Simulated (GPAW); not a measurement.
## 1T-NiCl2 monolayer: dipole along the normal against field, fitted and tested on a withheld row

System: 1T-NiCl2 monolayer, 2 Cl and 1 Ni in the cell. Cell as run: a = 3.498, b = 3.498, c = 20.622 Å, angles 90.0, 90.0, 120.0°, 3 atoms. From the study “1T-NiCl2 monolayer in an electric field”.

Method: GPAW, PAW setups; layer in a repeated cell with vacuum, relaxation of atoms and in-plane cell; induced dipole against applied field (GPAW 26.7.0). Settings shared by all rows: cutoff 400 eV. The levels nearest the Fermi level on the mesh lie 1.23 eV apart, so the slab is gapped there: the smearing puts the Fermi level inside the gap, and from either face the ionisation energy is the work function plus 0.58 eV. Both are Kohn-Sham levels on the mesh, and semilocal gaps are too small, so the affinity tends to come out too large and the ionisation energy too small. One magnetic start was tried; another order may lie lower. The layer's cell and atoms come from the relaxation; spin-orbit coupling and temperature are left out.

Results; the value marked ? is withheld:

| field (V/Å) | dipole along the normal (e·Å) |
| --- | --- |
| -0.2 | -0.0474 |
| -0.1 | -0.0237 |
| -0.05 | -0.0119 |
| 0 | ? |
| 0.05 | 0.0119 |
| 0.1 | 0.0237 |
| 0.2 | 0.0474 |
| 0.3 | 0.0712 |

Q: Fit the rows given and predict the dipole along the normal at field = 0 V/Å.

**Law.** In a weak field the induced dipole is proportional to the field, so the points should lie on a straight line whose intercept is the permanent dipole. In symbols, p = c0 + c1 F, with dipole along the normal in e·Å.

**Fit.** Least squares on 7 rows: the means are 0.0428571 for F and 0.0101714 for the value; the sums about the means are Sxx = 0.182143 and Sxy = 0.0431986. So c1 = Sxy/Sxx = 0.237169 and c0 = 0.0101714 − c1 × 0.0428571 = 7.0588e-6.

| field (V/Å) | computed | fit | computed − fit |
| --- | --- | --- | --- |
| -0.2 | -0.0474 | -0.04743 | 0.00003 |
| -0.1 | -0.0237 | -0.02371 | 0.00001 |
| -0.05 | -0.0119 | -0.01185 | -0.00005 |
| 0.05 | 0.0119 | 0.01187 | 0.00003 |
| 0.1 | 0.0237 | 0.02372 | -0.00002 |
| 0.2 | 0.0474 | 0.04744 | -0.00004 |
| 0.3 | 0.0712 | 0.07116 | 0.00004 |

The slope, 0.237 e Å²/V, is the response of the cell; times 14.40 eV Å it is a polarisability volume α of 3.42 Å³. Over the cell's area of 10.6 Å², 4πα/A = 4.05 Å, which in a slab model is d (1 − 1/ε).

**Prediction.** At field = 0 V/Å the law predicts 0.00001 e·Å. The computed value is 0.0004 e·Å, 0.00039 above the prediction. The row lies between fitted rows, so this is an interpolation. The miss is 11 times the rms residual of the fit, 0.00003.

Measured cost of this study's runs, whether or not they are used above (GPAW, whole script, PBE, spin-polarised, NiCl2, 3 atoms, k-mesh 9×9, cutoff 400 eV): 8 runs, 55 s to 3.9 min each, on 1 thread of Arm Neoverse V2, shared host.

[Hosts, paths, dates, database ids (printed as entryN), source tags and the programs' standing remarks are cut or masked in the printed files.]
